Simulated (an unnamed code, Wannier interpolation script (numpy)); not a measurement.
**Is honeycomb sheet of Sn topological?**

Do the filled bands of honeycomb sheet of Sn carry a topological index?

Program: the unnamed code. Level of theory: PBE, plane waves, spinors with spin–orbit coupling. Results are calculated unless marked as measured.

## (1) The starting structure

The cell holds 2 atoms: 2 Sn. Its edges and angles: a = 4.660 Å, b = 4.660 Å, c = 13.700 Å, α = 90.0°, β = 90.0°, γ = 120.0°. own sheet built from covalent radii, 13 A of vacuum; start for a relaxation. Vacuum lies along c.

 

## (2) Coarse relaxation

The built sheet is only a guess, so atoms and in-plane cell are relaxed first, cheaply: no spin–orbit coupling and a coarse mesh. The height of the cell is held.

Contents of input.yaml:

```yaml
crystal:
  lattice:
    - [4.659957, 0.0, 0.0]
    - [-2.329979, 4.035641, 0.0]
    - [0.0, 0.0, 13.7]
  atoms:
    - { symbol: Sn, position: [0.33333333, 0.66666667, 0.52554745] }
    - { symbol: Sn, position: [0.66666667, 0.33333333, 0.47445255] }
kpoints:
  mp_grid: { grid: [4, 4, 1] }
scf:
  occupations: { method: fermi_dirac, width: 0.05 }
  max_iter: 100
  lower_state_search: "off"
hamiltonian:
  xc: pbe
  pseudopotentials: { kind: paw, paw: { folder: soft_1 } }
relax:
  adjacent_minimum: "off"
  f_tol: 0.05
  max_steps: 40
  cell: { fix: [c, alpha, beta] }
```

On the command line:

```bash
$ dft run input.yaml --threads 4 --pin off --max-ram 10240MiB --backend cpu --events-out ev --progress --plain --runs-dir out
```

Numbers of over 12 decimals in the logs are rounded to 6 here.

What it wrote:

```text
Engine: dft, aarch64-unknown-linux-gnu
Pseudopotentials: kind: paw
Pseudopotential: Sn, paw, valence charge 14, recommended cutoff 420 eV (normal), soft_1/Sn.paw
Functional definition: PBE
  parameter kappa = 0.804
  parameter beta = 0.066725
  exchange = pbe_x(kappa = kappa, mu = beta*pi^2/3)
  correlation = pbe_c(beta = beta)
Crystal: 2 atoms, lattice volume = 257.641 Å³
[...]
--- Relaxed structure (5 steps of the walk, 4 accepted, 1 SCFs on fresh bases) ---
  F+E_penalty+E_count = -12047.62798874 eV   max|allowed force component| = 1.043e-3 eV/Å   (the final SCF, on the basis selected at the relaxed cell)
  cell:  # Å, volume = 260.5583 Å³
    - [4.686265, 2.9030486409201924e-7, 0]
    - [-2.343133, 4.058424, 0]
    - [0, 0, 13.7]
  atoms:
    - { symbol: Sn, position: [0.333333, 0.666667, 0.531080] }
    - { symbol: Sn, position: [0.666667, 0.333333, 0.468920] }
[key lines of the parts left out:]
SCF converged after 5 iterations
Free energy (F): -12047.627989 eV
Fermi energy:    -1.104658 eV
P = ⅓ Tr σ = 0.0078 GPa (0.078 kbar)
```

Run time: 2.4 s. Hardware: 4 threads of Arm Neoverse V1, shared host; peak memory 0.42 GiB; 8 s of CPU time.

Relaxation path:

| step | energy less that of the first step (eV) | largest force component (eV/Å) | pressure (GPa) | volume (Å³) |
| --- | --- | --- | --- | --- |
| 1 | 0.0000 | 0.4472 | 0.38 | 257.64 |
| 2 | 0.0388 | 0.6626 | -0.31 | 257.18 |
| 3 | -0.0196 | 0.0058 | 0.43 | 250.12 |
| 4 | -0.0388 | 0.0405 | 0.10 | 258.69 |
| 5 | -0.0398 | 0.0011 | 0.01 | 260.56 |
| 6* | -0.0398 | 0.0010 | 0.01 | 260.56 |

Relaxation steps marked * repeat the geometry before them on a plane-wave basis chosen anew for their cell, so energy and pressure can jump there. Relaxation step 2 was tried and not accepted.

Forces are held to the 12 operations that the run works with; a distortion that breaks them can't arise in this run.

| cell as run | before | after | change |
| --- | --- | --- | --- |
| a (Å) | 4.660 | 4.686 | +0.6 % |
| b (Å) | 4.660 | 4.686 | +0.6 % |

The atoms that moved most (Å, along periodic axes as changes of fractional coordinates times the final cell, across vacuum about the mean position):

| atom | dx | dy | dz | length |
| --- | --- | --- | --- | --- |
| Sn1 | 0.000 | 0.000 | 0.076 | 0.076 |
| Sn2 | 0.000 | 0.000 | -0.076 | 0.076 |

Final coordinates:

```
Sn
1.0
     4.68626    0.00000    0.00000
    -2.34313    4.05842    0.00000
     0.00000    0.00000   13.70000
Sn
2
Direct
  0.33333 0.66667 0.53108
  0.66667 0.33333 0.46892
```

## (3) Relaxation

A finer mesh and a tighter force limit carry the relaxation on; a new start also renews the basis for the changed cell.

input.yaml, the sections that differ from step 2:

```yaml
crystal:
  lattice:
    - [4.6862649347, 2.903e-07, 0.0]
    - [-2.3431327187, 4.0584243371, 0.0]
    - [0.0, 0.0, 13.7]
  atoms:
    - { symbol: Sn, position: [0.3333333333, 0.6666666667, 0.5310798318] }
    - { symbol: Sn, position: [0.6666666667, 0.3333333333, 0.4689201682] }
kpoints:
  mp_grid: { grid: [6, 6, 1] }
relax:
  adjacent_minimum: "off"
  f_tol: 0.01
  max_steps: 60
  cell: { fix: [c, alpha, beta] }
# scf, hamiltonian: as in step 2
```

What it wrote:

```text
[...]
Crystal: 2 atoms, lattice volume = 260.558 Å³
Basis set: ecut = 420 eV, 5091 PW (Γ), exchange–correlation on 64×64×192 points (8 copies of the dense FFT grid, shifted against one another)
Bands: 18, of which v1, the nominal top of the filled ones, is band 14 counted from 1 (13 counted from 0)
Symmetry: 12 space group operations
[...]
k-points: 7 of 36
[...]
0.000000      -0.012398       0.000000
       -0.000000       0.000000       0.001193
  P = ⅓ Tr σ = -0.0079 GPa (-0.079 kbar)
--- Relaxed structure (2 steps of the walk, 2 accepted, 1 SCFs on fresh bases) ---
[...]
cell:  # Å, volume = 259.8274 Å³
    - [4.679688, 2.898596040690245e-7, 0]
    - [-2.339844, 4.052728, 0]
    - [0, 0, 13.7]
  atoms:
    - { symbol: Sn, position: [0.333333, 0.666667, 0.531080] }
    - { symbol: Sn, position: [0.666667, 0.333333, 0.468920] }
[key lines of the parts left out:]
SCF converged after 5 iterations
Free energy (F): -12047.674401 eV
Fermi energy:    -1.127812 eV
```

Run time: 1.7 s. Hardware: 4 threads; peak memory 0.45 GiB.

Step by step:

| step | energy less that of the first step (eV) | largest force component (eV/Å) | pressure (GPa) | volume (Å³) |
| --- | --- | --- | --- | --- |
| 1 | 0.0000 | 0.0071 | -0.04 | 260.56 |
| 2 | -0.0002 | 0.0017 | -0.01 | 259.83 |
| 3* | -0.0002 | 0.0017 | -0.01 | 259.83 |

Relaxation steps marked * repeat the geometry before them on a plane-wave basis chosen anew for their cell, so energy and pressure can jump there.

Forces are held to the 12 operations that the run works with; a distortion that breaks them can't arise in this run.

| cell as run | before | after | change |
| --- | --- | --- | --- |
| a (Å) | 4.686 | 4.680 | -0.1 % |
| b (Å) | 4.686 | 4.680 | -0.1 % |

The relaxed structure:

```xyz
2
Lattice="4.6797 0.0000 0.0000 -2.3398 4.0527 0.0000 0.0000 0.0000 13.7000" Properties=species:S:1:pos:R:3
Sn    0.0000    2.7018    7.2758
Sn    2.3398    1.3509    6.4242
```

## (4) The state with spin–orbit coupling, the unnamed code

Spin–orbit coupling can change the order of the bands, so the run uses two-component states.

Contents of input.yaml:

```yaml
crystal:
  lattice:
    - [4.6796878187, 2.899e-07, 0.0]
    - [-2.3398441604, 4.0527283879, 0.0]
    - [0.0, 0.0, 13.7]
  atoms:
    - { symbol: Sn, position: [0.3333333333, 0.6666666667, 0.5310800743] }
    - { symbol: Sn, position: [0.6666666667, 0.3333333333, 0.4689199257] }
kpoints:
  mp_grid: { grid: [5, 5, 1] }
  band_path:
    path:
      - [0.0, 0.0, 0.0]
      - [0.5, 0.0, 0.0]
      - [0.3333333333, 0.3333333333, 0.0]
      - [0.0, 0.0, 0.0]
    npoints: 15
scf:
  occupations: { method: fermi_dirac, width: 0.05 }
  n_extra_bands: 10
  max_iter: 120
  lower_state_search: "off"
hamiltonian:
  xc: pbe
  pseudopotentials: { kind: paw_fr, paw: { folder: soft_1 } }
magnetization:
  noncollinear: true
  spin_orbit: true
output:
  write_bands: true
  eigenvalues: true
checkpoint:
  write: ck
```

What it wrote:

```text
[...]
non-collinear run that drives no moment, with spin-orbit: no starting moment large enough to seed its density (crystal.atoms[].spin), no starting occupations that ask for one, no magnetisation constraint and no magnetic field, so the semilocal B_xc is pinned to zero
Crystal: 2 atoms, lattice volume = 259.827 Å³
Basis set: ecut = 420 eV, 5091 PW (Γ)
[...]
k-point 0: bands = [... 24 lower, -1.6094, -1.6094, -1.1507, -1.1507, -0.8954, -0.8954, 0.9328, 0.9328, ... 6 higher]
  k-point 1: bands = [... 24 lower, -2.6613, -2.6613, -1.9099, -1.9099, 0.4022, 0.4022, 0.8939, 0.8939, ... 6 higher]
  k-point 2: bands = [... 24 lower, -2.5288, -2.5288, -2.2572, -2.2572, -0.3061, -0.3061, 0.5113, 0.5113, ... 6 higher]
  k-point 4: bands = [... 24 lower, -3.5560, -3.5560, -1.5985, -1.5985, -0.7061, -0.7061, 2.0737, 2.0737, ... 6 higher]
[key lines of the parts left out:]
SCF converged after 7 iterations
Magnetization: |M| = 0.0000 μB,  M = (+0.0000, +0.0000, +0.0000) μB
Free energy (F): -12051.966392 eV
Fermi energy:    -1.026676 eV
```

It took 15 s on 4 threads; peak memory 0.93 GiB.

This step gave:

```
Fermi energy                      : -1.027 eV
gap, the smaller of mesh and path : 0.062 eV
```

The run, held to time reversal, converged; its Fermi energy lies at -1.03 eV on this program's zero.

## (5) Topological invariants

The run restarts from the converged density, follows the filled states over planes of the zone, and reads parities where the symmetry of the state allows it.

input.yaml, the sections that differ from step 4:

```yaml
kpoints:
  mp_grid: { grid: [5, 5, 1] }
checkpoint:
  read: ck
output:
  topological_invariants: true
# crystal, scf, hamiltonian, magnetization: as in step 4
```

What it wrote:

```text
[...]
Crystal: 2 atoms, lattice volume = 259.827 Å³
Basis set: ecut = 420 eV, 5091 PW (Γ)
Bands: 38, of which v1, the nominal top of the filled ones, is band 28 counted from 1 (27 counted from 0)
Symmetry: 12 space group operations + 12 with time reversal
[...]
k-points: 5 of 25
[...]
--- Topological invariants of the lowest 28 bands, as many as the electrons (of this functional, at the state reached) ---
  two sampled axes: the sheet's index is ν = 1
  bands 28 and 29 are separated throughout the plane, as estimated from the states at the SCF's k-points
  smallest direct gap kept (no minimum is searched for): 0.0786 eV, known to 5.1e-4 eV, at k = (0.3344, 0.3312, 0.0000) in reciprocal vectors
  plane       ν
  k3 = 0      1
[key lines of the parts left out:]
Converged-ψ floor refinement (derivative, response, wavefunction or occupation consumer): ⟨swp⟩=6.0  Hψ=844  notcnv=0
SCF converged after 3 iterations
Magnetization: |M| = 0.0000 μB,  M = (+0.0000, +0.0000, +0.0000) μB
Free energy (F): -12051.966392 eV
Fermi energy:    -1.026778 eV
```

It took 12 s on 4 threads; peak memory 1.1 GiB.

Planes of the zone:

| normal | place | result |
| --- | --- | --- |
| b3 | centre | ν = 1 |

Odd-parity filled bands at the time-reversal-invariant points:

| k | odd bands |
| --- | --- |
| (0.0, 0.0, 0.0) | 12 |
| (0.0, 0.5, 0.0) | 14 |
| (0.5, 0.0, 0.0) | 14 |
| (0.5, 0.5, 0.0) | 14 |

The Z₂ index is 1: the filled bands are those of a quantum spin Hall system, with protected edge states across the direct gap.

## (6) Outcome

| Quantity | Value |
| --- | --- |
| direct gap between filled and empty bands | open |
| Z₂ index of the sheet | 1 |

**Reading.** The Z₂ index is 1: the filled bands are those of a quantum spin Hall system, with protected edge states across the direct gap. Semilocal functionals can invert narrow gaps falsely.

[Logs and program files are shortened in this print: banners, set-up blocks, solver, clock and traceback lines can be left out without a mark of their own.]

[Logs are printed without paths, hosts, clocks, repeated set-up lines and the standing remarks that a program may print on its own settings, such as how far it seeks lower states.]

[Hosts, paths, dates, database ids (printed as entryN), source tags and the programs' standing remarks are cut or masked in the printed files.]

[Where a cell is said to come from a database of computed structures, the database is the Materials Project.]

[Lattice constants of own cells that a recipe calls measured were typed without a cited source.]
